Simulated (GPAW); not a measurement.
# Settings that the conductance of ethane-1,2-dithiol between two Pt chains needs, part 2 of 4

Wanted: a convergence study of zero-bias transport through ethane-1,2-dithiol between two Pt chains, with run times.

GPAW 26.7.0; GPAW LCAO, PAW setups; Landauer transmission from Green's functions with principal layers (ASE), zero bias.

So far, transmission at the Fermi level (one spin): step 2 (base settings) 0.569; step 3 (broadening 1.00e-6 eV) 0.570; step 4 (broadening 0.001 eV) 0.557; step 5 (broadening 0.01 eV) 0.454; step 8 (grid spacing 0.3 Å) 0.568.

**9. Grid spacing: h = 0.26**

Contents of run.py:

```python
import json
import numpy as np
from ase import Atoms
from ase.transport.calculators import TransportCalculator
from gpaw import GPAW, FermiDirac
from gpaw.lcao.tools import get_lcao_hamiltonian
from scipy.linalg import eigh

# The junction with lead layers at both ends, along the third cell vector
device = Atoms(
    ['Pt', 'Pt', 'Pt', 'Pt', 'Pt', 'Pt', 'Pt', 'S', 'H', 'C', 'H', 'H', 'C', 'H', 'S', 'Pt', 'Pt', 'Pt', 'Pt', 'Pt', 'Pt', 'Pt'],
    positions=[
        [4.69843, 4.50000, 1.20000],
        [4.69843, 4.50000, 3.60000],
        [4.69843, 4.50000, 6.00000],
        [4.69843, 4.50000, 8.40000],
        [4.69843, 4.50000, 10.80000],
        [4.69843, 4.50000, 13.20000],
        [4.69843, 4.50000, 15.60000],
        [5.39357, 5.20178, 17.73232],
        [5.67995, 3.38930, 19.27329],
        [5.38707, 4.43863, 19.38442],
        [3.25000, 4.05497, 19.42131],
        [6.14687, 4.94504, 19.98897],
        [4.00980, 4.56138, 20.02587],
        [3.71692, 5.61070, 20.13699],
        [4.00329, 3.79822, 21.67796],
        [4.69843, 4.50000, 23.81028],
        [4.69843, 4.50000, 26.21028],
        [4.69843, 4.50000, 28.61028],
        [4.69843, 4.50000, 31.01028],
        [4.69843, 4.50000, 33.41028],
        [4.69843, 4.50000, 35.81028],
        [4.69843, 4.50000, 38.21028]],
    cell=[[9.39687, 0.0, 0.0], [0.0, 9.0, 0.0], [0.0, 0.0, 39.41028]],
    pbc=True)

# One principal layer of the lead: the first 5 atoms of the device
lead = Atoms(
    ['Pt', 'Pt', 'Pt', 'Pt', 'Pt'],
    positions=[
        [4.69843, 4.50000, 1.20000],
        [4.69843, 4.50000, 3.60000],
        [4.69843, 4.50000, 6.00000],
        [4.69843, 4.50000, 8.40000],
        [4.69843, 4.50000, 10.80000]],
    cell=[[9.39687, 0.0, 0.0], [0.0, 9.0, 0.0], [0.0, 0.0, 12.0]],
    pbc=True)

settings = dict(mode='lcao', basis='dzp', xc='LDA', h=0.26,
                occupations=FermiDirac(0.1), maxiter=250,
                mixer=dict(beta=0.1, nmaxold=8, weight=100.0),
                convergence=dict(density=0.0001))
energies = np.arange(-3, 3 + 1e-9, 0.075)
eta = 0.0001
n1, n2 = 1, 1
# k and -k transmit alike, so half of the mesh across the current serves
mesh = [(i, j) for i in range(n1) for j in range(n2) if (i, j) <= (-i % n1, -j % n2)]
weights = np.array([1 if (i, j) == (-i % n1, -j % n2) else 2 for i, j in mesh]) / (n1 * n2)

# [... helper functions left out ...]
fermi_lead = ground_state(lead, (1, 1, 10), 'lead.txt')
fermi_device = ground_state(device, (1, 1, 2), 'device.txt')
# [... loop over the mesh left out, but for ...]
        # Shift the lead onto the potential of the device's first layer
        shift = ((H[:, 0, 0] - H0[:, 0, 0]) / S0[0, 0]).real.mean()
# [...]
kT = 8.617333e-5 * 300
bias = [0.1, 0.2, 0.5, 1.0, 1.5, 2.0]
# [... integrals and printing left out ...]
```

The run is started by

```sh
> OMP_NUM_THREADS=1 OPENBLAS_NUM_THREADS=2 python run.py
```

Output:

```text
basis functions: device 450, principal layer 135
Fermi level: lead -4.9138 eV, device -4.7658 eV; lead shifted by 0.0062 eV
largest coupling past the next layer 8.32e-06 eV, largest misfit of the first layer 0.222 eV
  E-E_F (eV)   T (one spin)  [channel counts left out]
    -3.000    1.9213e-01
    -2.925    1.9602e-01
    -2.850    2.0124e-01
    -2.775    2.0794e-01
    -2.700    2.1626e-01
    -2.625    2.2641e-01
    -2.550    2.3833e-01
    -2.475    2.5185e-01
    -2.400    2.6654e-01
    -2.325    2.8185e-01
    -2.250    2.9719e-01
    -2.175    3.1202e-01
    -2.100    3.2597e-01
    -2.025    3.3879e-01
    -1.950    3.5028e-01
    -1.875    3.6004e-01
[...]
2.475    9.4260e-05
     2.550    1.1166e-04
     2.625    1.2730e-04
     2.700    1.4652e-04
     2.775    1.6777e-04
     2.850    1.9103e-04
     2.925    2.1621e-04
     3.000    2.4310e-04
conductance at 300 K: 0.56613 G0 a cell; thermopower 7.894 uV/K
current from the zero-bias T(E) at 0.1 V: 4.3808 uA
current from the zero-bias T(E) at 0.2 V: 8.7312 uA
current from the zero-bias T(E) at 0.5 V: 21.266 uA
current from the zero-bias T(E) at 1.0 V: 37.169 uA
current from the zero-bias T(E) at 1.5 V: 49.715 uA
current from the zero-bias T(E) at 2.0 V: 59.319 uA
```

Wall time 76 s (2 threads of Intel Xeon 6975P-C (Granite Rapids), shared host); peak memory 0.96 GiB.

Numbers from this step:

* conductance: 0.5661 G₀
* thermopower: 7.894 μV/K
* largest coupling past the next principal layer: 8.32e-6 eV
* largest misfit of the first principal layer: 0.2217 eV
* shift that aligns the lead: 0.006157 eV
* transmission at the Fermi level (one spin): 0.5693

One spin. Table of transmission, zone mean by energy, zero at the Fermi level:

energy (eV), transmission, zone mean and a bar:
```
  -3.0000      0.192 ########
  -2.7750      0.208 #########
  -2.4750      0.252 ###########
  -2.2500      0.297 #############
  -2.0250      0.339 ##############
  -1.7250      0.371 ################
  -1.5000      0.379 ################
  -1.2750      0.388 #################
  -0.9750      0.428 ##################
  -0.7500      0.547 #######################
  -0.5250      0.563 ########################
  -0.2250      0.704 ##############################
   0.0000      0.569 ########################
   0.2250      0.382 ################
   0.5250      0.143 ######
   0.7500      0.003 
   0.9750      0.000 
   1.2750      0.000 
   1.5000      0.000 
   1.7250      0.000 
   2.0250      0.000 
   2.2500      0.000 
   2.4750      0.000 
   2.7750      0.000 
   3.0000      0.000
```

Not self-consistent under bias; the bias window is split evenly. The current through one cell, from the zero-bias transmission by bias:

| bias (V) | current through one cell, from the zero-bias transmission (μA) |
| --- | --- |
| 0.100 | 4.38 |
| 0.200 | 8.73 |
| 0.500 | 21.3 |
| 1.000 | 37.2 |
| 1.500 | 49.7 |
| 2.000 | 59.3 |

The conductance equals that of the base run to 0.2 %.

**10. Varying the grid spacing**

Edit run.py of step 9 so:

```diff
@@ -49,3 +49,3 @@
 
-settings = dict(mode='lcao', basis='dzp', xc='LDA', h=0.26,
+settings = dict(mode='lcao', basis='dzp', xc='LDA', h=0.22,
                 occupations=FermiDirac(0.1), maxiter=250,
```

Output:

```text
basis functions: device 450, principal layer 135
Fermi level: lead -4.9136 eV, device -4.7657 eV; lead shifted by 0.0070 eV
largest coupling past the next layer 8.32e-06 eV, largest misfit of the first layer 0.223 eV
  E-E_F (eV)   T (one spin)  [channel counts left out]
    -3.000    1.9192e-01
    -2.925    1.9590e-01
    -2.850    2.0118e-01
[...]
2.925    2.2413e-04
     3.000    2.5182e-04
conductance at 300 K: 0.56528 G0 a cell; thermopower 7.854 uV/K
current from the zero-bias T(E) at 0.1 V: 4.3741 uA
current from the zero-bias T(E) at 0.2 V: 8.7174 uA
current from the zero-bias T(E) at 0.5 V: 21.23 uA
current from the zero-bias T(E) at 1.0 V: 37.075 uA
current from the zero-bias T(E) at 1.5 V: 49.537 uA
current from the zero-bias T(E) at 2.0 V: 59.133 uA
```

It took 1.8 min on 2 threads; peak memory 1.2 GiB.

One spin. Transmission, zone mean against energy, zero at the Fermi level:

energy (eV), transmission, zone mean and a bar:
```
    -3.00      0.192 ########
    -2.77      0.208 #########
    -2.55      0.238 ##########
    -2.40      0.266 ###########
    -2.17      0.311 #############
    -1.95      0.350 ###############
    -1.73      0.370 ################
    -1.57      0.349 ###############
    -1.35      0.403 #################
    -1.12      0.428 ##################
    -0.90      0.487 #####################
    -0.75      0.546 #######################
    -0.53      0.547 #######################
    -0.30      0.616 ##########################
    -0.23      0.704 ##############################
    -0.07      0.607 ##########################
     0.00      0.569 ########################
     0.07      0.518 ######################
     0.30      0.269 ###########
     0.53      0.143 ######
     0.75      0.003 
     0.90      0.000 
     1.12      0.000 
     1.35      0.000 
     1.57      0.000 
     1.73      0.000 
     1.95      0.000 
     2.17      0.000 
     2.40      0.000 
     2.55      0.000 
     2.77      0.000 
     3.00      0.000
```

The conductance equals that of the base run to 0.2 %.

**11. Varying the grid spacing**

Edit run.py of step 10 so:

```diff
@@ -49,3 +49,3 @@
 
-settings = dict(mode='lcao', basis='dzp', xc='LDA', h=0.22,
+settings = dict(mode='lcao', basis='dzp', xc='LDA', h=0.16,
                 occupations=FermiDirac(0.1), maxiter=250,
```

Output:

```text
basis functions: device 450, principal layer 135
Fermi level: lead -4.9134 eV, device -4.7662 eV; lead shifted by 0.0070 eV
largest coupling past the next layer 8.32e-06 eV, largest misfit of the first layer 0.223 eV
  E-E_F (eV)   T (one spin)  [channel counts left out]
    -3.000    1.9192e-01
    -2.925    1.9584e-01
    -2.850    2.0106e-01
[...]
2.925    2.2764e-04
     3.000    2.5567e-04
conductance at 300 K: 0.56529 G0 a cell; thermopower 8.007 uV/K
current from the zero-bias T(E) at 0.1 V: 4.3741 uA
current from the zero-bias T(E) at 0.2 V: 8.7166 uA
current from the zero-bias T(E) at 0.5 V: 21.222 uA
current from the zero-bias T(E) at 1.0 V: 37.039 uA
current from the zero-bias T(E) at 1.5 V: 49.485 uA
current from the zero-bias T(E) at 2.0 V: 59.071 uA
```

It took 4.5 min on 2 threads; peak memory 3 GiB.

One spin. Transmission, zone mean against energy, zero at the Fermi level:

| energy (eV) | transmission, zone mean |
| --- | --- |
| -3.00 | 0.192 |
| -2.77 | 0.208 |
| -2.55 | 0.238 |
| -2.40 | 0.266 |
| -2.17 | 0.311 |
| -1.95 | 0.349 |
| -1.73 | 0.370 |
| -1.57 | 0.347 |
| -1.35 | 0.403 |
| -1.12 | 0.422 |
| -0.90 | 0.487 |
| -0.75 | 0.546 |
| -0.53 | 0.547 |
| -0.30 | 0.619 |
| -0.23 | 0.704 |
| -0.07 | 0.608 |
| 0.00 | 0.569 |
| 0.07 | 0.517 |
| 0.30 | 0.268 |
| 0.53 | 0.142 |
| 0.75 | 0.00311 |
| 0.90 | 3.4e-4 |
| 1.12 | 6.4e-5 |
| 1.35 | 2.5e-5 |
| 1.57 | 1.9e-5 |
| 1.73 | 2.1e-5 |
| 1.95 | 3.2e-5 |
| 2.17 | 5.3e-5 |
| 2.40 | 8.6e-5 |
| 2.55 | 1.1e-4 |
| 2.77 | 1.8e-4 |
| 3.00 | 2.6e-4 |

The conductance equals that of the base run to 0.2 %.

**12. Varying the grid spacing**

Edit run.py of step 11 so:

```diff
@@ -49,3 +49,3 @@
 
-settings = dict(mode='lcao', basis='dzp', xc='LDA', h=0.16,
+settings = dict(mode='lcao', basis='dzp', xc='LDA', h=0.14,
                 occupations=FermiDirac(0.1), maxiter=250,
```

Output:

```text
basis functions: device 450, principal layer 135
Fermi level: lead -4.9134 eV, device -4.7658 eV; lead shifted by 0.0059 eV
largest coupling past the next layer 8.32e-06 eV, largest misfit of the first layer 0.218 eV
  E-E_F (eV)   T (one spin)  [channel counts left out]
    -3.000    1.9183e-01
    -2.925    1.9566e-01
    -2.850    2.0080e-01
[...]
2.925    2.2764e-04
     3.000    2.5569e-04
conductance at 300 K: 0.56607 G0 a cell; thermopower 7.987 uV/K
current from the zero-bias T(E) at 0.1 V: 4.3805 uA
current from the zero-bias T(E) at 0.2 V: 8.731 uA
current from the zero-bias T(E) at 0.5 V: 21.268 uA
current from the zero-bias T(E) at 1.0 V: 37.101 uA
current from the zero-bias T(E) at 1.5 V: 49.559 uA
current from the zero-bias T(E) at 2.0 V: 59.127 uA
```

Wall time 6.4 min (2 threads); peak memory 4.3 GiB.

The conductance equals that of the base run to 0.2 %.

**13. Convergence in the grid spacing**

The runs and the base run on one axis.

This step: convergence of the conductance (GPAW 26.7.0).

The conductance by grid spacing:

| grid spacing (Å) | conductance (G₀) |
| --- | --- |
| 0.1400 | 0.566 |
| 0.1600 | 0.565 |
| 0.2000 | 0.566 |
| 0.2200 | 0.565 |
| 0.2600 | 0.566 |
| 0.3000 | 0.565 |

**14. Width of the vacuum box**

The images of the wire across the vacuum must not overlap or polarise each other.

This step: GPAW LCAO, PAW setups; Landauer transmission from Green's functions with principal layers (ASE), zero bias (GPAW 26.7.0).

The cell differs from the one that the last finished run ended in (a 9.397 → 5.397 Å, b 9.000 → 5.000 Å).

Contents of run.py:

```python
import json
import numpy as np
from ase import Atoms
from ase.transport.calculators import TransportCalculator
from gpaw import GPAW, FermiDirac
from gpaw.lcao.tools import get_lcao_hamiltonian
from scipy.linalg import eigh

# The junction with lead layers at both ends, along the third cell vector
device = Atoms(
    ['Pt', 'Pt', 'Pt', 'Pt', 'Pt', 'Pt', 'Pt', 'S', 'H', 'C', 'H', 'H', 'C', 'H', 'S', 'Pt', 'Pt', 'Pt', 'Pt', 'Pt', 'Pt', 'Pt'],
    positions=[
        [2.69843, 2.50000, 1.20000],
        [2.69843, 2.50000, 3.60000],
        [2.69843, 2.50000, 6.00000],
        [2.69843, 2.50000, 8.40000],
        [2.69843, 2.50000, 10.80000],
        [2.69843, 2.50000, 13.20000],
        [2.69843, 2.50000, 15.60000],
        [3.39357, 3.20178, 17.73232],
        [3.67995, 1.38930, 19.27329],
        [3.38707, 2.43863, 19.38442],
        [1.25000, 2.05497, 19.42131],
        [4.14687, 2.94504, 19.98897],
        [2.00980, 2.56138, 20.02587],
        [1.71691, 3.61070, 20.13699],
        [2.00329, 1.79822, 21.67796],
        [2.69843, 2.50000, 23.81028],
        [2.69843, 2.50000, 26.21028],
        [2.69843, 2.50000, 28.61028],
        [2.69843, 2.50000, 31.01028],
        [2.69843, 2.50000, 33.41028],
        [2.69843, 2.50000, 35.81028],
        [2.69843, 2.50000, 38.21028]],
    cell=[[5.39687, 0.0, 0.0], [0.0, 5.0, 0.0], [0.0, 0.0, 39.41028]],
    pbc=True)

# One principal layer of the lead: the first 5 atoms of the device
lead = Atoms(
    ['Pt', 'Pt', 'Pt', 'Pt', 'Pt'],
    positions=[
        [2.69843, 2.50000, 1.20000],
        [2.69843, 2.50000, 3.60000],
        [2.69843, 2.50000, 6.00000],
        [2.69843, 2.50000, 8.40000],
        [2.69843, 2.50000, 10.80000]],
    cell=[[5.39687, 0.0, 0.0], [0.0, 5.0, 0.0], [0.0, 0.0, 12.0]],
    pbc=True)

settings = dict(mode='lcao', basis='dzp', xc='LDA', h=0.2,
                occupations=FermiDirac(0.1), maxiter=250,
                mixer=dict(beta=0.1, nmaxold=8, weight=100.0),
                convergence=dict(density=0.0001))
energies = np.arange(-3, 3 + 1e-9, 0.075)
eta = 0.0001
n1, n2 = 1, 1
# k and -k transmit alike, so half of the mesh across the current serves
mesh = [(i, j) for i in range(n1) for j in range(n2) if (i, j) <= (-i % n1, -j % n2)]
weights = np.array([1 if (i, j) == (-i % n1, -j % n2) else 2 for i, j in mesh]) / (n1 * n2)

# [... helper functions left out ...]
fermi_lead = ground_state(lead, (1, 1, 10), 'lead.txt')
fermi_device = ground_state(device, (1, 1, 2), 'device.txt')
# [... loop over the mesh left out, but for ...]
        # Shift the lead onto the potential of the device's first layer
        shift = ((H[:, 0, 0] - H0[:, 0, 0]) / S0[0, 0]).real.mean()
# [...]
kT = 8.617333e-5 * 300
bias = [0.1, 0.2, 0.5, 1.0, 1.5, 2.0]
# [... integrals and printing left out ...]
```

Output:

```text
basis functions: device 450, principal layer 135
Fermi level: lead -2.5196 eV, device -2.3077 eV; lead shifted by 0.0002 eV
largest coupling past the next layer 8.33e-06 eV, largest misfit of the first layer 0.189 eV
  E-E_F (eV)   T (one spin)  [channel counts left out]
    -3.000    1.7340e-01
    -2.925    1.7724e-01
    -2.850    1.8239e-01
    -2.775    1.8884e-01
    -2.700    1.9666e-01
    -2.625    2.0595e-01
    -2.550    2.1677e-01
    -2.475    2.2904e-01
    -2.400    2.4256e-01
    -2.325    2.5699e-01
    -2.250    2.7192e-01
    -2.175    2.8693e-01
    -2.100    3.0162e-01
    -2.025    3.1553e-01
    -1.950    3.2788e-01
    -1.875    3.3703e-01
[...]
2.475    1.0777e-03
     2.550    1.2014e-03
     2.625    1.3373e-03
     2.700    1.4865e-03
     2.775    1.6502e-03
     2.850    1.8297e-03
     2.925    2.0265e-03
     3.000    2.2419e-03
conductance at 300 K: 0.71106 G0 a cell; thermopower 7.847 uV/K
current from the zero-bias T(E) at 0.1 V: 5.5026 uA
current from the zero-bias T(E) at 0.2 V: 10.966 uA
current from the zero-bias T(E) at 0.5 V: 26.248 uA
current from the zero-bias T(E) at 1.0 V: 42.451 uA
current from the zero-bias T(E) at 1.5 V: 55.404 uA
current from the zero-bias T(E) at 2.0 V: 65.77 uA
```

The job ended after 4.4 min (2 threads; peak memory 1.2 GiB).

This step gave:

- conductance: 0.7111 G₀
- largest coupling past the next principal layer: 8.33e-6 eV
- largest misfit of the first principal layer: 0.1892 eV
- shift that aligns the lead: 1.59e-4 eV
- transmission at the Fermi level (one spin): 0.7147

One spin. Table of transmission, zone mean by energy, zero at the Fermi level:

energy (eV), transmission, zone mean and a bar:
```
    -3.00      0.173 ######
    -2.85      0.182 #######
    -2.70      0.197 #######
    -2.55      0.217 ########
    -2.33      0.257 #########
    -2.17      0.287 ##########
    -2.02      0.316 ###########
    -1.88      0.337 ############
    -1.73      0.347 ############
    -1.57      0.418 ###############
    -1.35      0.465 #################
    -1.20      0.423 ###############
    -1.05      0.517 ##################
    -0.90      0.501 ##################
    -0.75      0.587 #####################
    -0.60      0.604 ######################
    -0.38      0.580 #####################
    -0.23      0.838 ##############################
    -0.07      0.765 ###########################
     0.00      0.715 ##########################
     0.07      0.652 #######################
     0.23      0.478 #################
     0.38      0.183 #######
     0.60      0.094 ###
     0.75      0.002 
     0.90      0.000 
     1.05      0.000 
     1.20      0.000 
     1.35      0.000 
     1.57      0.000 
     1.73      0.000 
     1.88      0.000 
     2.02      0.001 
     2.17      0.001 
     2.33      0.001 
     2.55      0.001 
     2.70      0.001 
     2.85      0.002 
     3.00      0.002
```

Not self-consistent under bias; the bias window is split evenly. Table of current through one cell, from the zero-bias transmission by bias:

| bias (V) | current through one cell, from the zero-bias transmission (μA) |
| --- | --- |
| 0.100 | 5.50 |
| 0.200 | 11.0 |
| 0.500 | 26.2 |
| 1.000 | 42.5 |
| 1.500 | 55.4 |
| 2.000 | 65.8 |

The conductance, 0.711 G₀, lies 26 % above that of the base run.

(Continued in part 3 of 4.)

[Logs are printed without paths, hosts, clocks, repeated set-up lines and the standing remarks that a program may print on its own settings, such as how far it seeks lower states.]

[Hosts, paths, dates, database ids (printed as entryN), source tags and the programs' standing remarks are cut or masked in the printed files.]
